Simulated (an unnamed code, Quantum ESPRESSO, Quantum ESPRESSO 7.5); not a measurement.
# Pb(100), 5 layers, one monolayer of Si on bridge sites: vacuum level and surface dipole

Aim: the work function of each face of Pb(100), 5 layers, one monolayer of Si on bridge sites, and how it moves with functional, pseudopotentials and boundary condition.

Program: Quantum ESPRESSO 7.5. Level of theory: plane-wave DFT, PBE, GBRV ultrasoft pseudopotentials (geometry and cross-check by the unnamed code with PAW datasets; geometry under PBE). Results are calculated unless marked as measured.

### 1. Starting point

The cell holds 6 atoms: 5 Pb and 1 Si. Its edges and angles: a = 3.500 Å, b = 3.500 Å, c = 28.900 Å, α = 90.0°, β = 90.0°, γ = 90.0°. It derives from Pb. Vacuum lies along c.

Coordinates:

```cif
data_structure
_symmetry_space_group_name_H-M 'P 1'
_symmetry_Int_Tables_number 1
_cell_length_a 3.5002
_cell_length_b 3.5002
_cell_length_c 28.9000
_cell_angle_alpha 90.000
_cell_angle_beta 90.000
_cell_angle_gamma 90.000
_cell_volume 354.06
loop_
_atom_site_label
_atom_site_type_symbol
_atom_site_fract_x
_atom_site_fract_y
_atom_site_fract_z
_atom_site_occupancy
Pb1 Pb 0.00000 0.00000 0.28720 1
Pb2 Pb 0.50000 0.50000 0.37284 1
Pb3 Pb 0.00000 0.00000 0.45848 1
Pb4 Pb 0.50000 0.50000 0.54412 1
Pb5 Pb 0.00000 0.00000 0.62976 1
Si6 Si 0.50000 0.00000 0.69488 1
```

### 2. Relaxation with the unnamed code

A relaxation in the unnamed code fixes the structure of this slab for the runs on it.

File input.yaml:

```yaml
crystal:
  lattice:
    - [3.5001785669, 0.0, 0.0]
    - [0.0, 3.5001785669, 0.0]
    - [0.0, 0.0, 28.9]
  atoms:
    - { symbol: Pb, position: [0.0, 0.0, 0.2871972318] }
    - { symbol: Pb, position: [0.5, 0.5, 0.3728373702] }
    - { symbol: Pb, position: [0.0, 0.0, 0.4584775087] }
    - { symbol: Pb, position: [0.5, 0.5, 0.5441176471] }
    - { symbol: Pb, position: [0.0, 0.0, 0.6297577855] }
    - { symbol: Si, position: [0.5, 0.0, 0.6948803958] }
kpoints:
  mp_grid: { grid: [8, 8, 1] }
hamiltonian:
  xc: pbe
scf:
  occupations: { method: fermi_dirac, width: 0.1 }
  convergence: { dr2_threshold: 1.0e-08 }
efield:
  axis: 3
  dipole_correction: true
  ramp_position: 0.97
  ramp_width: 0.04
relax:
  f_tol: 0.01
  constraints: [{ sites: [0, 1, 2] }]
output:
  write_potential: true
  write_density: true
  volumetric_format: npy
```

Started as:

```bash
$ dft run input.yaml --threads 4 --pin off --max-ram 8192MiB --backend cpu --events-out ev --progress --plain --runs-dir out
```

Numbers of over 12 decimals in the logs are rounded to 6 here.

The program printed:

```text
Engine: dft, aarch64-unknown-linux-gnu
Pseudopotentials: kind: paw
Pseudopotential: Pb, paw, valence charge 14, recommended cutoff 420 eV (normal), Pb.paw
Pseudopotential: Si, paw, valence charge 4, recommended cutoff 420 eV (normal), Si.paw
Functional definition: PBE
  parameter kappa = 0.804
  parameter beta = 0.066725
  exchange = pbe_x(kappa = kappa, mu = beta*pi^2/3)
  correlation = pbe_c(beta = beta)
Crystal: 6 atoms, lattice volume = 354.061 Å³
Basis set: ecut = 420 eV, 6909 PW (Γ), exchange–correlation on 48×48×400 points (8 copies of the dense FFT grid, shifted against one another)
Bands: 45, of which v1, the nominal top of the filled ones, is band 37 counted from 1 (36 counted from 0)
Symmetry: 4 space group operations
Space group: Pmm2 (ITA 25), of the structure as read, at distance tolerance 7.1e-5 Å
k-points: 25 of 64
Non-local potential: Pb, projectors of the file, l = 0: 2, l = 1: 2, l = 2: 2, l = 3: 2
Non-local potential: Si, projectors of the file, l = 0: 2, l = 1: 2, l = 2: 2
PAW form: soft (Blöchl's): semilocal exchange-correlation on the pseudo side does not see the compensation charge
PAW one-centre angular grid: Pb, 590 points (default); XC on 64 Gauss nodes
PAW one-centre angular grid: Si, 110 points (default); XC on 64 Gauss nodes
Initial density: superposition of atomic densities (neutral atoms: chi_scale 0, normalization atom), corrected by the library's trained network
Initial wavefunctions: pseudopotential atomic-orbital guess
Functional: x = pbe(κ = 0.804, μ = 0.219515), c = pbe(β = 0.066725)
SCF iter   1: F=—  HF=-60165.231798 eV  |F-HF|=—  |Δ(HF+E_count)|=         —  Δρ=1.17e-3  dr2=4.85e-2  ethr=1.77e-3  p=-0.096 e·Å  D=-4.90e-2 V/Å  ΔV_dip=1.42 eV  dr2_dipole=1.53e-3  V_vac-E_F(+/−)=5.08/3.66 eV  ⟨swp⟩=10.5  Hψ=5399  notcnv=0
efield: sawtooth ramp at fractional position 0.9700 (set: `efield.ramp_position`, or a place that a band, a saddle search or an elastic batch's reference lends), width 0.0400; the density the first Hamiltonian is built on has a dipole p = -0.096 e·Å; the dipole correction subtracts the counter field D = -4.90e-2 V/Å, which shifts the + side's vacuum level by +1.42 eV against the − side's; the planar-averaged density in the ramp window peaks in size at 7.0e-6 e/Å³
preconditioner: auto → LDOS  [metal: Δε(μ)=0.004 eV  Ē_g=15.272 eV  σ=0.100 eV  W_gap=0.01  n_scr=62 (ndim 8)  ℏωp=17.0 eV  f_vac=0.466  D(μ)=4.13/eV (n_scr^D=12)  β→1.0]
SCF iter   2: F=—  HF=-60165.230725 eV  |F-HF|=—  |Δ(HF+E_count)|=   1.07e-3  Δρ=5.05e-4  dr2=3.38e-3  ethr=6.55e-5  p=-0.089 e·Å  D=-4.56e-2 V/Å  ΔV_dip=1.32 eV  dr2_dipole=8.99e-4  V_vac-E_F(+/−)=4.99/3.68 eV  ⟨swp⟩=3.0  Hψ=2248  notcnv=0  defer=6
SCF iter   3: F=—  HF=-60165.230840 eV  |F-HF|=—  |Δ(HF+E_count)|=   1.15e-4  Δρ=4.06e-4  dr2=1.04e-3  ethr=4.57e-6  p=-0.089 e·Å  D=-4.54e-2 V/Å  ΔV_dip=1.31 eV  dr2_dipole=2.73e-6  V_vac-E_F(+/−)=4.97/3.66 eV  ⟨swp⟩=2.0  Hψ=2095  notcnv=0  defer=6
SCF iter   4: F=—  HF=-60165.230578 eV  |F-HF|=—  |Δ(HF+E_count)|=   2.62e-4  Δρ=6.22e-5  dr2=3.80e-5  ethr=1.40e-6  p=-0.089 e·Å  D=-4.54e-2 V/Å  ΔV_dip=1.31 eV  dr2_dipole=1.27e-5  V_vac-E_F(+/−)=4.97/3.66 eV  ⟨swp⟩=2.0  Hψ=2048  notcnv=0  defer=6
SCF iter   5: F=—  HF=-60165.230575 eV  |F-HF|=—  |Δ(HF+E_count)|=   2.66e-6  Δρ=1.72e-5  dr2=1.32e-6  ethr=5.14e-8  p=-0.089 e·Å  D=-4.55e-2 V/Å  ΔV_dip=1.32 eV  dr2_dipole=1.74e-8  V_vac-E_F(+/−)=4.97/3.66 eV  ⟨swp⟩=2.2  Hψ=2017  notcnv=0  defer=6
SCF iter   6: F=—  HF=-60165.230541 eV  |F-HF|=—  |Δ(HF+E_count)|=   3.40e-5  Δρ=5.35e-6  dr2=1.28e-7  ethr=1.79e-9  p=-0.089 e·Å  D=-4.56e-2 V/Å  ΔV_dip=1.32 eV  dr2_dipole=4.86e-10  V_vac-E_F(+/−)=4.97/3.65 eV  ⟨swp⟩=2.0  Hψ=2060  notcnv=0  defer=6
SCF iter   7: F=—  HF=-60165.230541 eV  |F-HF|=—  |Δ(HF+E_count)|=   1.87e-7  Δρ=1.25e-6  dr2=1.82e-8  ethr=1.73e-10  p=-0.089 e·Å  D=-4.56e-2 V/Å  ΔV_dip=1.32 eV  dr2_dipole=2.14e-9  V_vac-E_F(+/−)=4.97/3.65 eV  ⟨swp⟩=2.0  Hψ=1448  notcnv=0  defer=6
SCF iter   8: F=-60165.230541 eV  HF=-60165.230541 eV  |F-HF|=1.10e-9  |Δ(HF+E_count)|=   3.11e-9  Δρ=4.37e-7  dr2=2.10e-9  ethr=1.35e-11  p=-0.089 e·Å  D=-4.56e-2 V/Å  ΔV_dip=1.32 eV  dr2_dipole=4.44e-10  V_vac-E_F(+/−)=4.97/3.65 eV  ⟨swp⟩=9.6  Hψ=7996  notcnv=0
SCF 1 converged in 8 iterations: F = -60165.230541 eV  dr2 = 2.10e-9
  greatest PAW one-centre occupation: 0.979 electrons in one spin orbital (limit 2), on the Pb atom at site 3 (counted from 0), in its partial waves of l = 2
relax step   1: F+E_penalty+E_count = -60165.23054103 eV  Δ(F+E_penalty+E_count) = +0.000e0 eV  max|allowed force component| = 2.010e0 eV/Å  Δτ_max = 0.0000 Å  (8 SCF iters, accepted)
Initial density: handed on by an earlier stage of this run
Initial wavefunctions: those handed on with the density
iter 1 solved again at ethr=6.42e-4 eV; its pass at ethr=3.10e-3 eV (dr2=4.75e-1 eV) is discarded
SCF iter   1: F=—  HF=-60165.560713 eV  |F-HF|=—  |Δ(HF+E_count)|=         —  Δρ=2.70e-3  dr2=4.68e-1  ethr=6.42e-4  p=-0.089 e·Å  D=-4.56e-2 V/Å  ΔV_dip=1.32 eV  dr2_dipole=2.91e-1  V_vac-E_F(+/−)=4.93/3.61 eV  ⟨swp⟩=1.2  Hψ=4515  notcnv=0  defer=3
efield: sawtooth ramp at fractional position 0.9700 (set: `efield.ramp_position`, or a place that a band, a saddle search or an elastic batch's reference lends), width 0.0400; the density the first Hamiltonian is built on has a dipole p = -0.089 e·Å; the dipole correction subtracts the counter field D = -4.56e-2 V/Å, which shifts the + side's vacuum level by +1.32 eV against the − side's; the planar-averaged density in the ramp window peaks in size at 2.6e-7 e/Å³
preconditioner: auto → LDOS  [metal: Δε(μ)=0.052 eV  Ē_g=15.221 eV  σ=0.100 eV  W_gap=0.13  n_scr=62 (ndim 8)  ℏωp=17.0 eV  f_vac=0.460  D(μ)=4.14/eV (n_scr^D=12)  β→1.0]
SCF iter   2: F=—  HF=-60165.546949 eV  |F-HF|=—  |Δ(HF+E_count)|=   1.38e-2  Δρ=9.37e-4  dr2=4.10e-3  ethr=6.32e-4  p=-0.080 e·Å  D=-4.07e-2 V/Å  ΔV_dip=1.18 eV  dr2_dipole=1.26e-4  V_vac-E_F(+/−)=4.86/3.68 eV  ⟨swp⟩=1.6  Hψ=1156  notcnv=0  defer=3
SCF iter   3: F=—  HF=-60165.547161 eV  |F-HF|=—  |Δ(HF+E_count)|=   2.12e-4  Δρ=6.07e-4  dr2=2.25e-3  ethr=5.54e-6  p=-0.079 e·Å  D=-4.02e-2 V/Å  ΔV_dip=1.16 eV  dr2_dipole=8.28e-5  V_vac-E_F(+/−)=4.86/3.70 eV  ⟨swp⟩=2.4  Hψ=2139  notcnv=0  defer=3
SCF iter   4: F=—  HF=-60165.546580 eV  |F-HF|=—  |Δ(HF+E_count)|=   5.81e-4  Δρ=1.15e-4  dr2=7.77e-5  ethr=3.04e-6  p=-0.079 e·Å  D=-4.04e-2 V/Å  ΔV_dip=1.17 eV  dr2_dipole=2.67e-6  V_vac-E_F(+/−)=4.87/3.70 eV  ⟨swp⟩=2.1  Hψ=1805  notcnv=0  defer=3
[...]
SCF iter   4: F=—  HF=-60165.584888 eV  |F-HF|=—  |Δ(HF+E_count)|=   9.54e-6  Δρ=1.65e-4  dr2=1.79e-4  ethr=9.84e-7  p=-0.078 e·Å  D=-3.98e-2 V/Å  ΔV_dip=1.15 eV  dr2_dipole=6.70e-6  V_vac-E_F(+/−)=4.86/3.71 eV  ⟨swp⟩=2.0  Hψ=1708  notcnv=0  defer=4
SCF iter   5: F=—  HF=-60165.584847 eV  |F-HF|=—  |Δ(HF+E_count)|=   4.06e-5  Δρ=1.41e-5  dr2=2.98e-6  ethr=2.42e-7  p=-0.078 e·Å  D=-3.97e-2 V/Å  ΔV_dip=1.15 eV  dr2_dipole=7.53e-7  V_vac-E_F(+/−)=4.85/3.71 eV  ⟨swp⟩=2.1  Hψ=1654  notcnv=0  defer=4
SCF iter   6: F=—  HF=-60165.584800 eV  |F-HF|=—  |Δ(HF+E_count)|=   4.70e-5  Δρ=5.73e-6  dr2=5.82e-7  ethr=4.03e-9  p=-0.078 e·Å  D=-3.97e-2 V/Å  ΔV_dip=1.15 eV  dr2_dipole=3.78e-7  V_vac-E_F(+/−)=4.85/3.71 eV  ⟨swp⟩=2.2  Hψ=1592  notcnv=0  defer=4
SCF iter   7: F=—  HF=-60165.584800 eV  |F-HF|=—  |Δ(HF+E_count)|=   1.55e-7  Δρ=1.86e-6  dr2=2.12e-8  ethr=7.86e-10  p=-0.078 e·Å  D=-3.97e-2 V/Å  ΔV_dip=1.15 eV  dr2_dipole=1.58e-9  V_vac-E_F(+/−)=4.85/3.71 eV  ⟨swp⟩=1.8  Hψ=1260  notcnv=0  defer=4
SCF iter   8: F=-60165.584800 eV  HF=-60165.584800 eV  |F-HF|=4.89e-9  |Δ(HF+E_count)|=   2.15e-9  Δρ=5.02e-7  dr2=1.33e-9  ethr=1.35e-11  p=-0.078 e·Å  D=-3.97e-2 V/Å  ΔV_dip=1.15 eV  dr2_dipole=1.13e-10  V_vac-E_F(+/−)=4.85/3.71 eV  ⟨swp⟩=9.9  Hψ=8251  notcnv=0
SCF 3 converged in 8 iterations: F = -60165.584800 eV  dr2 = 1.33e-9
relax step   3: F+E_penalty+E_count = -60165.58480039 eV  Δ(F+E_penalty+E_count) = -3.826e-2 eV  max|allowed force component| = 1.101e-1 eV/Å  Δτ_max = 0.1927 Å  (8 SCF iters, accepted)
[...]
relax step   4: F+E_penalty+E_count = -60165.59638810 eV  Δ(F+E_penalty+E_count) = -1.159e-2 eV  max|allowed force component| = 1.809e-2 eV/Å  Δτ_max = 0.1664 Å  (8 SCF iters, accepted)
SCF iter   1: F=—  HF=-60165.596918 eV  |F-HF|=—  |Δ(HF+E_count)|=         —  Δρ=5.27e-4  dr2=1.78e-3  ethr=2.00e-5  p=-0.077 e·Å  D=-3.95e-2 V/Å  ΔV_dip=1.14 eV  dr2_dipole=5.57e-5  V_vac-E_F(+/−)=4.84/3.70 eV  ⟨swp⟩=4.0  Hψ=2625  notcnv=0  defer=8
efield: sawtooth ramp at fractional position 0.9700 (set: `efield.ramp_position`, or a place that a band, a saddle search or an elastic batch's reference lends), width 0.0400; the density the first Hamiltonian is built on has a dipole p = -0.077 e·Å; the dipole correction subtracts the counter field D = -3.95e-2 V/Å, which shifts the + side's vacuum level by +1.14 eV against the − side's; the planar-averaged density in the ramp window peaks in size at 2.3e-7 e/Å³
preconditioner: auto → LDOS  [metal: Δε(μ)=0.033 eV  Ē_g=15.134 eV  σ=0.100 eV  W_gap=0.08  n_scr=62 (ndim 8)  ℏωp=17.0 eV  f_vac=0.446  D(μ)=4.28/eV (n_scr^D=12)  β→1.0]
SCF iter   2: F=—  HF=-60165.596773 eV  |F-HF|=—  |Δ(HF+E_count)|=   1.46e-4  Δρ=1.74e-4  dr2=9.91e-4  ethr=2.41e-6  p=-0.077 e·Å  D=-3.94e-2 V/Å  ΔV_dip=1.14 eV  dr2_dipole=4.87e-4  V_vac-E_F(+/−)=4.84/3.70 eV  ⟨swp⟩=2.1  Hψ=1743  notcnv=0  defer=7
SCF iter   3: F=—  HF=-60165.596743 eV  |F-HF|=—  |Δ(HF+E_count)|=   3.00e-5  Δρ=6.33e-5  dr2=5.01e-5  ethr=1.34e-6  p=-0.077 e·Å  D=-3.95e-2 V/Å  ΔV_dip=1.14 eV  dr2_dipole=1.74e-5  V_vac-E_F(+/−)=4.85/3.70 eV  ⟨swp⟩=2.0  Hψ=1327  notcnv=0  defer=7
SCF iter   4: F=—  HF=-60165.596746 eV  |F-HF|=—  |Δ(HF+E_count)|=   2.94e-6  Δρ=4.07e-5  dr2=8.78e-6  ethr=6.77e-8  p=-0.077 e·Å  D=-3.96e-2 V/Å  ΔV_dip=1.14 eV  dr2_dipole=9.07e-8  V_vac-E_F(+/−)=4.85/3.70 eV  ⟨swp⟩=2.0  Hψ=1711  notcnv=0  defer=7
SCF iter   5: F=—  HF=-60165.596702 eV  |F-HF|=—  |Δ(HF+E_count)|=   4.34e-5  Δρ=3.69e-6  dr2=1.77e-7  ethr=1.19e-8  p=-0.077 e·Å  D=-3.96e-2 V/Å  ΔV_dip=1.14 eV  dr2_dipole=4.51e-8  V_vac-E_F(+/−)=4.85/3.70 eV  ⟨swp⟩=2.1  Hψ=1700  notcnv=0  defer=7
SCF iter   6: F=—  HF=-60165.596702 eV  |F-HF|=—  |Δ(HF+E_count)|=   4.89e-8  Δρ=1.68e-6  dr2=2.52e-8  ethr=2.39e-10  p=-0.077 e·Å  D=-3.96e-2 V/Å  ΔV_dip=1.14 eV  dr2_dipole=1.04e-8  V_vac-E_F(+/−)=4.85/3.70 eV  ⟨swp⟩=2.3  Hψ=1521  notcnv=0  defer=7
SCF iter   7: F=-60165.596702 eV  HF=-60165.596702 eV  |F-HF|=1.21e-9  |Δ(HF+E_count)|=   2.34e-8  Δρ=5.93e-7  dr2=2.13e-9  ethr=1.35e-11  p=-0.077 e·Å  D=-3.96e-2 V/Å  ΔV_dip=1.14 eV  dr2_dipole=6.05e-11  V_vac-E_F(+/−)=4.85/3.70 eV  ⟨swp⟩=9.3  Hψ=7811  notcnv=0
SCF 5 converged in 7 iterations: F = -60165.596702 eV  dr2 = 2.13e-9
relax step   5: F+E_penalty+E_count = -60165.59670236 eV  Δ(F+E_penalty+E_count) = -3.143e-4 eV  max|allowed force component| = 7.290e-3 eV/Å  Δτ_max = 0.0387 Å  (7 SCF iters, accepted)
NSCF: frozen V_eff on 25 k-points
the band table was solved once a step of the walk had ended and its energy, with any forces and stress, was formed, with the checks that follow a solve (5245 applications of the Hamiltonian). They found nothing against the state; the energy, forces and stress were not computed again (output.eigenvalues in the input reference)
WARN: The output density's exchange-correlation potential varies sharply where the density is thin. Do not read a vacuum level from v_tot or v_xc, or from such a field of the output density. On a cell that repeats whose density bears no net charge and no dipole along the vacuum's axis use v_es (v_loc + v_h of the components); under efield.dipole_correction with no amplitude use v_es + v_field, which holds any externa [...]
SCF converged after 7 iterations
Free energy (F): -60165.596702 eV
Harris-Foulkes:  -60165.596702 eV  (|F-HF|=1.21e-9)
Internal energy: -60165.457094 eV  (E = F + TS)
E sigma→0 (E₀):  -60165.526898 eV
Entropy (-TS):   -0.139608 eV (-23.268 meV/atom)
Fermi energy:    2.874396 eV
Dipole field:    D = -0.039598 V/Å  (p = -0.077480 e·Å, saw-weighted, corrected)
Work function:   Φ+ = 4.8476 eV   Φ− = 3.7032 eV
Levels:          The Fermi level and band energies are counted from a zero that moves with the ramp; work functions are not
--- Per-component energies (eV) ---
  E_band       = -751.003431
  E_kinetic    = 1477.489296
  E_local      = -61088.044405  (includes V_loc(G=0)·N_el)
  E_nonlocal   = 1773.836288
  E_hartree    = 29733.425508
  E_xc         = -1154.859407
  E_vxc        = -703.412469  (∫ρ·V_xc dr)
  E_paw        = -52540.256043  (= ΣΔE_a)
  E_vpaw       = -1676.427881  (= ΣTr[D̂ρ^β])
  E_aug_tail   = 0.000252  (compensation charges beyond the density's cutoff)
  E_efield     = 0.001534  (sawtooth field / dipole correction)
  E_vefield    = -1.296803  (∫n·V_field dr)
  E_ewald      = 21632.949883
  E_smearing   = -0.139608  (= −TS)
  E_closure    = 0.000000  (closes the sum)
  Σ components = -60165.596702   (vs F -60165.596702, Δ=0.00e0)
--- Forces (eV/Å), atoms counted from 1 ---
  atom   1  Pb     0.00000000     0.00000000     0.10115263
  atom   2  Pb     0.00000000     0.00000000    -0.33586404
  atom   3  Pb     0.00000000     0.00000000     0.24053316
  atom   4  Pb     0.00000000     0.00000000    -0.00284525
  atom   5  Pb     0.00000000     0.00000000    -0.00729001
  atom   6  Si     0.00000000     0.00000000     0.00430586
  max |Σ_I F_I| component: 7.65e-6 eV/Å
--- Band table (eV; the first three rows and the last of 25) ---
  k-point 0: bands = [... 33 lower, 3.2100, 4.7798, 5.0847, 5.0932, 5.3513, 5.4034, 6.2738, 6.2786, ... 4 higher]
  k-point 1: bands = [... 33 lower, 2.8474, 3.6652, 4.1655, 4.3539, 4.9154, 5.2308, 5.5686, 5.9189, ... 4 higher]
  k-point 2: bands = [... 33 lower, 1.5165, 1.7466, 2.6515, 3.0356, 4.0543, 4.6668, 5.2574, 5.3187, ... 4 higher]
  k-point 24: bands = [... 33 lower, 0.6546, 0.7306, 1.6317, 1.6656, 1.6931, 2.0974, 2.7015, 2.9324, ... 4 higher]
--- Relaxed structure (5 steps of the walk, 5 accepted, 0 SCFs on fresh bases) ---
  F+E_penalty+E_count = -60165.59670236 eV   max|allowed force component| = 7.290e-3 eV/Å
  atoms:
    - { symbol: Pb, position: [0.0, 0.0, 0.287197] }
    - { symbol: Pb, position: [0.5, 0.5, 0.3728373702] }
    - { symbol: Pb, position: [0.0, 0.0, 0.458478] }
    - { symbol: Pb, position: [0.5, 0.5, 0.548938] }
    - { symbol: Pb, position: [0.0, 0.0, 0.637034] }
    - { symbol: Si, position: [0.5, 0.0, 0.715338] }
```

Elapsed: 44 s, on 4 threads of Arm Neoverse V2, shared host; peak memory 0.77 GiB.

Step by step:

```
step  energy less that of the first step (eV)  largest force component (eV/Å)
   1                                   0.0000                          2.0101
   2                                  -0.3160                          0.3695
   3                                  -0.3543                          0.1101
   4                                  -0.3658                          0.0181
   5                                  -0.3662                          0.0073
```

Forces are held to the 4 operations that the run works with; a distortion that breaks them can't arise in this run.

The atoms that moved most (Å):

```
atom     dx     dy     dz  length
 Si6  0.000  0.000  0.591   0.591
 Pb5  0.000  0.000  0.210   0.210
 Pb4  0.000  0.000  0.139   0.139
```

The relaxation lowers the energy by 61 meV an atom. Held were the atoms numbered 1, 2 and 3; the forces quoted are those on the free ones.

This step gave:

| Quantity | Value |
| --- | --- |
| free energy | -60165.5967 eV |
| energy at zero smearing | -60165.5269 eV |
| smearing term TS | 0.1396 eV |
| Fermi energy | 2.874 eV |
| symmetry operations | 4 |
| work function of the upper face | 4.848 eV |
| work function of the lower face | 3.703 eV |
| dipole along the normal | -0.07748 e·Å |

(Continued in part 2 of 6.)

[Logs are printed without paths, hosts, clocks, repeated set-up lines and the standing remarks that a program may print on its own settings, such as how far it seeks lower states.]

[Hosts, paths, dates, database ids (printed as entryN), source tags and the programs' standing remarks are cut or masked in the printed files.]

[Maps of the electrostatic potential energy from the unnamed code leave out the sawtooth potential of an applied field or a dipole correction, so their vacuum need not be flat; planar profiles and work functions include it.]
